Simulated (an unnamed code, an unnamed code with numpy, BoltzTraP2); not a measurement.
# SrTlI3 (invented, perovskite type): band edges, effective masses and transport, part 2 of 3

How do electrons and holes move in SrTlI3 (invented, perovskite type)? Find the band edges, their curvature and the transport coefficients against doping.

unnamed code; DFT PBEsol, scalar-relativistic, plane waves, PAW.

So far, gap on the ground-state mesh (eV): step 2 (a first look on a coarse mesh) 2.40; step 3 (relaxing cell and atoms, smearing width 0.02 eV) 2.47; step 9 (k-mesh 6×6×6, smearing width 0.01 eV, other band count) 2.47.

### Step 10. Boltzmann transport at constant relaxation time

Boltzmann transport with one relaxation time: doping only moves the chemical potential, and τ drops out of the Seebeck and Hall coefficients.

This step: DFT PBEsol, scalar-relativistic, plane waves, PAW (unnamed code with numpy post-processing).

This step gave:

* hole density-of-states mass at 300 K: 6.55 m_e, all valleys
* electron density-of-states mass at 300 K: 1.24 m_e, all valleys; rough where light
* gap used: 2.47 eV

Rigid bands, constant relaxation time; rows that the mesh does not resolve are left out; x, y and z agree. Transport, by row, the first 40 of 48 rows:

```
T (K)  doping (cm^-3, + holes)  mu - E_VBM (eV)  S x (uV/K)  sigma/tau x (1/(Ω m s))  kappa_e/tau x (W/(m K s))  S² sigma/tau x (W/(m K² s))  R_H, B along z (cm³/C)  Lorenz number (1e-8 V²/K²)  conductivity mass (m_e)  minority/majority carriers  mean S with tau ~ 1/DOS (uV/K)
  300                 -1.00e21            2.666       -76.9                  3.51e19                    2.26e14                      2.07e11                -0.00471                        2.14                    0.803                    6.80e-46                            -3.6
  300                 -3.00e20            2.586      -103.2                  1.28e19                    1.00e14                      1.36e11                 -0.0194                        2.62                    0.661                    5.10e-44                           -16.7
  300                 -1.00e20            2.522      -147.5                  4.70e18                    3.26e13                      1.02e11                  -0.061                        2.32                      0.6                    1.80e-42                           -88.6
  300                 -3.00e19            2.474        -233                  1.44e18                    9.07e12                      7.84e10                  -0.205                        2.09                    0.585                    3.80e-41                          -179.3
  300                 -1.00e19            2.441      -322.6                  4.84e17                    2.93e12                      5.04e10                  -0.616                        2.02                    0.582                    4.20e-40                          -269.4
  300                 -3.00e18            2.408      -424.5                  1.45e17                    8.70e11                      2.62e10                   -2.05                        1.99                    0.581                    5.00e-39                          -371.5
  300                 -1.00e18            2.379      -518.7                  4.85e16                    2.89e11                      1.30e10                   -6.16                        1.99                    0.581                    4.60e-38                          -465.7
  300                 -1.00e17            2.319      -716.9                  4.85e15                    2.89e10                       2.49e9                   -61.6                        1.98                    0.581                    4.70e-36                          -663.9
  300                  1.00e17           0.2157       893.7                  1.92e15                     8.20e9                       1.54e9                    50.5                        1.42                     1.47                    4.70e-36                           886.5
  300                  1.00e18           0.1561       695.2                  1.92e16                    8.20e10                       9.29e9                    5.05                        1.42                     1.47                    4.70e-38                           688.1
  300                  3.00e18           0.1277       600.6                  5.77e16                    2.46e11                      2.08e10                    1.68                        1.42                     1.47                    5.20e-39                           593.5
  300                  1.00e19           0.0964       496.8                  1.92e17                    8.22e11                      4.74e10                   0.505                        1.43                     1.47                    4.60e-40                           489.7
  300                  3.00e19           0.0674       402.2                  5.76e17                    2.48e12                      9.32e10                   0.168                        1.43                     1.47                    5.00e-41                           395.2
  300                  1.00e20           0.0342       298.5                  1.92e18                    8.40e12                      1.71e11                  0.0506                        1.46                     1.47                    4.20e-42                           291.8
  300                  3.00e20         -3.00e-4       204.3                  5.71e18                    2.64e13                      2.38e11                   0.017                        1.54                     1.48                    3.70e-43                           198.4
  300                  1.00e21          -0.0552       105.7                  1.84e19                    9.85e13                      2.06e11                 0.00524                        1.78                     1.53                    1.30e-44                           101.3
  600                 -1.00e21            2.642        -115                  3.06e19                    2.99e14                      4.04e11                 -0.0045                        1.63                    0.922                    5.80e-23                             -31
  600                 -3.00e20            2.544      -185.9                  1.09e19                    1.26e14                      3.77e11                 -0.0183                        1.92                    0.775                    1.30e-21                           -82.9
  600                 -1.00e20             2.47      -260.3                  3.92e18                    4.73e13                      2.65e11                  -0.058                        2.01                     0.72                    1.60e-20                          -162.6
  600                 -3.00e19            2.401      -355.1                  1.21e18                    1.47e13                      1.53e11                  -0.196                        2.03                    0.699                    2.00e-19                          -260.8
  600                 -1.00e19            2.342      -447.1                  4.07e17                    4.95e12                      8.13e10                  -0.592                        2.03                    0.693                    1.90e-18                          -353.9
  600                 -3.00e18            2.279      -549.9                  1.22e17                    1.49e12                      3.70e10                   -1.98                        2.03                    0.691                    2.20e-17                          -457.1
  600                 -1.00e18            2.221      -644.3                  4.08e16                    4.97e11                      1.69e10                   -5.93                        2.03                     0.69                    2.00e-16                          -551.6
  600                 -1.00e17            2.102      -842.6                  4.08e15                    4.97e10                       2.90e9                   -59.3                        2.03                     0.69                    2.00e-14                          -749.9
  600                  1.00e17           0.4704         950                  1.78e15                    1.39e10                       1.61e9                    52.5                         1.3                     1.58                    2.00e-14                           939.8
  600                  1.00e18           0.3513       751.6                  1.78e16                    1.39e11                      1.01e10                    5.25                         1.3                     1.58                    2.00e-16                           741.3
  600                  3.00e18           0.2945       656.9                  5.35e16                    4.17e11                      2.31e10                    1.75                         1.3                     1.58                    2.20e-17                           646.7
  600                  1.00e19           0.2321       553.1                  1.78e17                    1.39e12                      5.45e10                   0.525                         1.3                     1.58                    2.00e-18                           542.9
  600                  3.00e19           0.1747       458.5                  5.34e17                    4.18e12                      1.12e11                   0.175                        1.31                     1.58                    2.10e-19                           448.2
  600                  1.00e20           0.1105       354.7                  1.78e18                    1.40e13                      2.23e11                  0.0526                        1.32                     1.59                    1.90e-20                           344.3
  600                  3.00e20           0.0481         260                  5.28e18                    4.29e13                      3.57e11                  0.0176                        1.36                      1.6                    1.90e-21                           249.3
  600                  1.00e21          -0.0348       156.8                  1.70e19                    1.51e14                      4.18e11                 0.00535                        1.49                     1.66                    1.10e-22                           144.3
  900                 -1.00e21            2.608      -143.2                  2.61e19                    3.25e14                      5.36e11                -0.00436                        1.38                     1.08                    3.50e-15                             -68
  900                 -3.00e20            2.486      -232.5                  9.03e18                    1.18e14                      4.88e11                 -0.0174                        1.45                    0.936                    5.70e-14                          -139.9
  900                 -1.00e20            2.391      -319.7                  3.17e18                    4.26e13                      3.24e11                 -0.0548                        1.49                    0.889                    5.80e-13                          -224.9
  900                 -3.00e19            2.294      -420.2                  9.71e17                    1.32e13                      1.71e11                  -0.186                        1.51                    0.871                    6.80e-12                          -325.1
  900                 -1.00e19            2.208      -513.9                  3.26e17                    4.43e12                      8.60e10                   -0.56                        1.51                    0.866                    6.20e-11                          -418.8
  900                 -3.00e18            2.114      -617.3                  9.78e16                    1.33e12                      3.73e10                   -1.87                        1.51                    0.864                    6.90e-10                          -522.2
  900                 -1.00e18            2.028      -711.9                  3.26e16                    4.45e11                      1.65e10                   -5.61                        1.51                    0.863                     6.20e-9                          -616.7
  900                 -1.00e17             1.85      -910.3                  3.26e15                    4.45e10                       2.70e9                   -56.1                        1.51                    0.863                     6.20e-7                          -815.1
```

Mean of the diagonal. Seebeck coefficient against p-type doping:

```
p-type doping (cm^-3)  300 K (μV/K)  600 K (μV/K)  900 K (μV/K)
               1.0e17           894           950           984
               1.0e18           695           752           786
               3.0e18           601           657           691
               1.0e19           497           553           588
               3.0e19           402           458           493
               1.0e20           298           355           389
               3.0e20           204           260           295
               1.0e21           106           157           192
```

The density of states has structure finer than the step of the table below, so its rows give means over 0.2 eV, whole bins alone (the curve runs from -1.5 to 3.96 eV). Peaks (eV: height): -1.48: 22.1, -1.32: 16.6, -0.48: 14.6, -0.40: 19.9, 2.88: 7.59, 3.26: 11.9.

Table of density of states by energy, zero at the valence-band maximum; means over each step:

```
energy (eV)  density of states (states/eV/cell)
       -1.4                                14.6
       -1.2                                7.66
       -1.0                                7.25
       -0.8                                7.29
       -0.6                                9.58
       -0.4                                13.1
       -0.2                                5.22
        0.0                                2.15
        0.2                                   0
        0.4                                   0
        0.6                                   0
        0.8                                   0
        1.0                                   0
        1.2                                   0
        1.4                                   0
        1.6                                   0
        1.8                                   0
        2.0                                   0
        2.2                                   0
        2.4                              0.0424
        2.6                                1.72
        2.8                                5.31
        3.0                                4.27
        3.2                                7.72
        3.4                                9.46
        3.6                                1.48
        3.8                                   0
```

Settings: bands on 8×8×8 points, 274 star functions (5 a point), sums on 55×55×55; no shift of the gap.

The thermal density-of-states mass of electrons, 1.2 mₑ, differs from 1.1 mₑ from the curvature and the valley count: higher valleys or non-parabolic bands add states within kT.

### Step 11. BoltzTraP2

A public code on the same bands checks the own sums.

This step: DFT PBEsol, scalar-relativistic, plane waves, PAW; rigid bands, constant relaxation time (BoltzTraP2 26.3.1).

Run with:

```sh
$ btp2 -vv -n 4 interpolate -m 5 -e -0.12 -E 0.12 boltztrap.boltztrap
$ btp2 -vv -n 4 integrate interpolation.bt2 300:801:250
```

Elapsed: 3.7 s, on 4 threads of Intel Xeon 6975P-C (Granite Rapids), shared host; peak memory 1.7 GiB.

(Continued in part 3 of 3.)

[Launcher and loader lines and one remark on files are left out of these logs.]

[Logs are printed without paths, hosts, clocks, repeated set-up lines and the standing remarks that a program may print on its own settings, such as how far it seeks lower states.]

[Hosts, paths, dates, database ids (printed as entryN), source tags and the programs' standing remarks are cut or masked in the printed files.]
